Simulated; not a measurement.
# Interface layers in HfN/SiC/NbN, part 8 of 8

The clean HfN/SiC/NbN junction against two with a changed interface. The lower electrode is HfN rock salt(111), the upper one NbN rock salt(111); the barrier is SiC wurtzite(0001) (whole bilayers). In the first transport cell, after relaxation, the nearest pair of electrode and barrier is N–C at 3.60 Å, at a slant, too long for a bond, at the lower face and Nb–C at 2.54 Å, along the normal, at the upper one. A gap without bonds adds to the barrier. Added layers are forced onto the same net, whatever their own spacing. All share a net of side 3.203 Å, which strains the lower electrode by +0.0 %, the upper one by +2.5 % and the barrier by +3.7 %, against typed lattice constants near PBE's. The first steps treat the bulk electrodes alone.

PBE DFT, plane waves, PAW files (the session's first sound run).

So far, transmission at the Fermi level (a spin, zone mean): step 5 (T(E) of the junction, inserted clean, atomic planes in the barrier 8) 0.0786; step 6 (conductance, inserted clean, atomic planes in the barrier 8) 0.0937; step 8 (transmission over a wide range of energy, inserted 1 monolayer of Pd at the …) 0.00888; step 9 (conductance on a fine mesh, inserted 1 monolayer of Pd at the left face, gap …) 0.00949.

**12. Conductance, 40 atoms**

Level of this step: PBE DFT, plane waves, PAW files; ballistic transmission by layer matching between semi-infinite leads.

The conductance of the changed junction, on the mesh and energies of the first conductance run.

input.yaml

```yaml
crystal:
  lattice:
    - [3.203, 0.0, 0.0]
    - [-1.6015, 2.7738793683, 0.0]
    - [0.0, 0.0, 64.8196128155]
  atoms:
    - { symbol: "N", position: [0.66666667, 0.33333333, 0.1079920058] }
    - { symbol: Hf, position: [0.0, 0.0, 0.1283185389] }
    - { symbol: "N", position: [0.33333333, 0.66666667, 0.148645072] }
    - { symbol: Hf, position: [0.66666667, 0.33333333, 0.1689716051] }
    - { symbol: "N", position: [0.0, 0.0, 0.1892981382] }
    - { symbol: Hf, position: [0.33333333, 0.66666667, 0.2096246713] }
    - { symbol: "N", position: [0.66666667, 0.33333333, 0.2299512044] }
    - { symbol: Hf, position: [0.0, 0.0, 0.2502777375] }
    - { symbol: "N", position: [0.33333333, 0.66666667, 0.2706042706] }
    - { symbol: Hf, position: [0.66666667, 0.33333333, 0.2909308037] }
    - { symbol: "N", position: [0.0, 0.0, 0.3112573368] }
    - { symbol: Hf, position: [0.33333333, 0.66666667, 0.3315838699] }
    - { symbol: "N", position: [0.66666667, 0.33333333, 0.351910403] }
    - { symbol: Hf, position: [0.0, 0.0, 0.3722369361] }
    - { symbol: "N", position: [0.33333333, 0.66666667, 0.3910952212] }
    - { symbol: Mn, position: [0.66666667, 0.33333333, 0.4109507023], spin: 3.5 }
    - { symbol: Mn, position: [0.0, 0.0, 0.4373692919], spin: 3.5 }
    - { symbol: C, position: [0.0, 0.0, 0.4687693539] }
    - { symbol: Si, position: [0.33333333, 0.66666667, 0.4767961453] }
    - { symbol: C, position: [0.33333333, 0.66666667, 0.5071617158] }
    - { symbol: Si, position: [0.0, 0.0, 0.5156548784] }
    - { symbol: C, position: [0.0, 0.0, 0.5458731682] }
    - { symbol: Si, position: [0.33333333, 0.66666667, 0.5544563738] }
    - { symbol: C, position: [0.33333333, 0.66666667, 0.5846212597] }
    - { symbol: Si, position: [0.0, 0.0, 0.5933195727] }
    - { symbol: Nb, position: [0.33333333, 0.66666667, 0.6240575798] }
    - { symbol: "N", position: [0.66666667, 0.33333333, 0.642935415] }
    - { symbol: Nb, position: [0.0, 0.0, 0.6620948442] }
    - { symbol: "N", position: [0.33333333, 0.66666667, 0.6812542734] }
    - { symbol: Nb, position: [0.66666667, 0.33333333, 0.7004137026] }
    - { symbol: "N", position: [0.0, 0.0, 0.7195731317] }
    - { symbol: Nb, position: [0.33333333, 0.66666667, 0.7387325609] }
    - { symbol: "N", position: [0.66666667, 0.33333333, 0.7578919901] }
    - { symbol: Nb, position: [0.0, 0.0, 0.7770514192] }
    - { symbol: "N", position: [0.33333333, 0.66666667, 0.7962108484] }
    - { symbol: Nb, position: [0.66666667, 0.33333333, 0.8153702776] }
    - { symbol: "N", position: [0.0, 0.0, 0.8345297067] }
    - { symbol: Nb, position: [0.33333333, 0.66666667, 0.8536891359] }
    - { symbol: "N", position: [0.66666667, 0.33333333, 0.8728485651] }
    - { symbol: Nb, position: [0.0, 0.0, 0.8920079942] }
magnetization:
  spin_polarized: true
kpoints:
  mp_grid: { grid: [12, 12, 1] }
scf:
  occupations: { method: fermi_dirac, width: 0.1 }
  max_iter: 150
hamiltonian:
  xc: pbe
output:
  transmission:
    kmesh: [30, 30]
    e_range: [-0.26, 0.27]
    de: 0.0375
    leads: [[6, 8], [32, 34]]
```

Run with:

```console
$ dft run input.yaml --threads 8 --pin off --max-ram 24576MiB --backend cpu --events-out ev --progress --plain --runs-dir out
```

Numbers of over 12 decimals in the logs are rounded to 6 here.

The program printed:

```text
[...]
Crystal: 40 atoms, lattice volume = 575.905 Å³
Basis set: ecut = 420 eV, 11401 PW (Γ)
Bands: 258, of which v1, the nominal top of the filled ones, is band 212 counted from 1 (211 counted from 0)
Symmetry: 6 space group operations
[...]
k-points: 19 of 144 (time reversal used)
[...]
Starting moments: Σ|m| = 7 μB on 2 of 40 sites
[...]
SCF iter   1: F=—  HF=-163655.730220 eV  |F-HF|=—  |Δ(HF+E_count)|=         —  Δρ=7.90e-2 (↑7.90e-2 ↓7.87e-2)  dr2=2.32e3  dr2_m=1.90e-1  M=7.090 μB ∫|m|=7.235 μB  β_m=0.30  ethr=3.10e-3  ⟨swp⟩=7.5  Hψ=39901  notcnv=0  defer=62
[...]
SCF iter  32: F=-163605.570880 eV  HF=-163605.570880 eV  |F-HF|=5.47e-8  |Δ(HF+E_count)|=   9.05e-8  Δρ=2.21e-6 (↑1.09e-6 ↓2.21e-6)  dr2=5.71e-8  dr2_m=4.37e-9  M=-0.282 μB ∫|m|=7.605 μB  ethr=2.32e-11  ⟨swp⟩=14.3  Hψ=45568  notcnv=0
SCF 1 converged in 32 iterations: F = -163605.570880 eV  dr2 = 5.71e-8
[...]
transmission: 952 of 9464 steps passed
transmission: 1896 of 9464 steps passed
[...]
transmission: 9464 of 9464 steps passed
SCF converged after 32 iterations
Magnetization: -0.2820 μB (211.3590 up, 211.6410 down)
Absolute magnetization: 7.6088 μB (∫|ρ↑−ρ↓|, with the PAW one-centre terms)
[...]
Per-site moments (μB) at R_I (Å): [(0.0035495, 0.936629), (-0.000154892, 0.936629), (0.000383372, 0.936629), (-0.000535364, 0.936629), (-0.000797623, 0.936629), (-0.000983987, 0.936629), (0.00043012, 0.936629), (0.00159754, 0.936629), (-0.000613502, 0.936629), (-0.00437379, 0.936629), (-0.000500035, 0.936629), (0.00911798, 0.936629), (0.00417895, 0.936629), (-0.018142, 0.914408), (0.064252, 0.914408), (3.204108, 0.92 [...]
Free energy (F): -163605.570880 eV
[...]
Internal energy: -163605.049621 eV  (E = F + TS)
E sigma→0 (E₀):  -163605.310250 eV
Entropy (-TS):   -0.521259 eV (-13.031 meV/atom)
Fermi energy:    13.654286 eV
[...]
--- Band table (eV; the first three rows and the last of 38) ---
  k-point 0 ↑: bands = [... 208 lower, 13.0381, 13.0381, 13.2731, 13.3703, 13.3703, 13.4265, 13.5447, 13.5447, ... 42 higher]
  k-point 1 ↑: bands = [... 208 lower, 13.0583, 13.1163, 13.1661, 13.3373, 13.3815, 13.3817, 13.6520, 13.6637, ... 42 higher]
  k-point 2 ↑: bands = [... 208 lower, 13.0032, 13.2711, 13.3113, 13.3789, 13.4321, 13.5031, 13.5945, 13.8535, ... 42 higher]
  k-point 18 ↓: bands = [... 208 lower, 13.5185, 13.6505, 13.8920, 14.0174, 14.1132, 14.2162, 14.3695, 14.3857, ... 42 higher]
--- Transmission ---
  basis      : 85 plane waves across, 52 finite elements along
  points     : 91, standing for a mesh of 30 x 30
[...]
filled         : 12.3 meV under the level at which it is neutral
    channels       : 1.360000e0 up, 1.360000e0 down
[...]
slowest decay  : 0.0505 /Å at (0.3000, 0.3000)
[...]
filled         : 1.4 meV over the level at which it is neutral
    channels       : 1.855556e0 up, 1.855556e0 down
[...]
slowest decay  : 0.0133 /Å at (0.2000, 0.2000)
  junction   : crystal 0 to crystal 1, 16.08 to 47.99 Å
    transmission   : 7.672911e-4 up, 6.278822e-3 down
[...]
resistance     : 3.1776e-1 Ω µm² beyond half of each lead's own
```

It took 11 min on 8 threads of Arm Neoverse V2, shared host; peak memory 9.2 GiB; 79 min of CPU time.

The run converged, but its result is set aside: the moments ended partly opposed (total -0.3 μB from a start of +7.0), so this is not the parallel state asked for.

**13. Outcome**

* conductance, clean: 8.3e13 S/m²
* conductance, 1 monolayer of Pd at the left face: 8.5e12 S/m²

With 1 monolayer of Pd at the left face the conductance is 0.10 times that of the clean junction. The program's largest error estimate on these conductances is 188 %, from the leads' potential steps, in the run that gave 8.3e13 S/m², so that value may be off by a large factor, and what is derived from it shares the doubt. In 2 of these 2 runs a lead's potential steps by more than 25 meV, which the program flags as too much. No spin-orbit coupling, phonons, disorder or image charges enter; the interfaces are ordered, one cell wide and lattice-matched by strain. Semilocal gaps are too small, which can bring a band edge of the barrier nearer to the Fermi level than it is.

[Logs are printed without paths, hosts, clocks, repeated set-up lines and the standing remarks that a program may print on its own settings, such as how far it seeks lower states.]

[Hosts, paths, dates, database ids (printed as entryN), source tags and the programs' standing remarks are cut or masked in the printed files.]
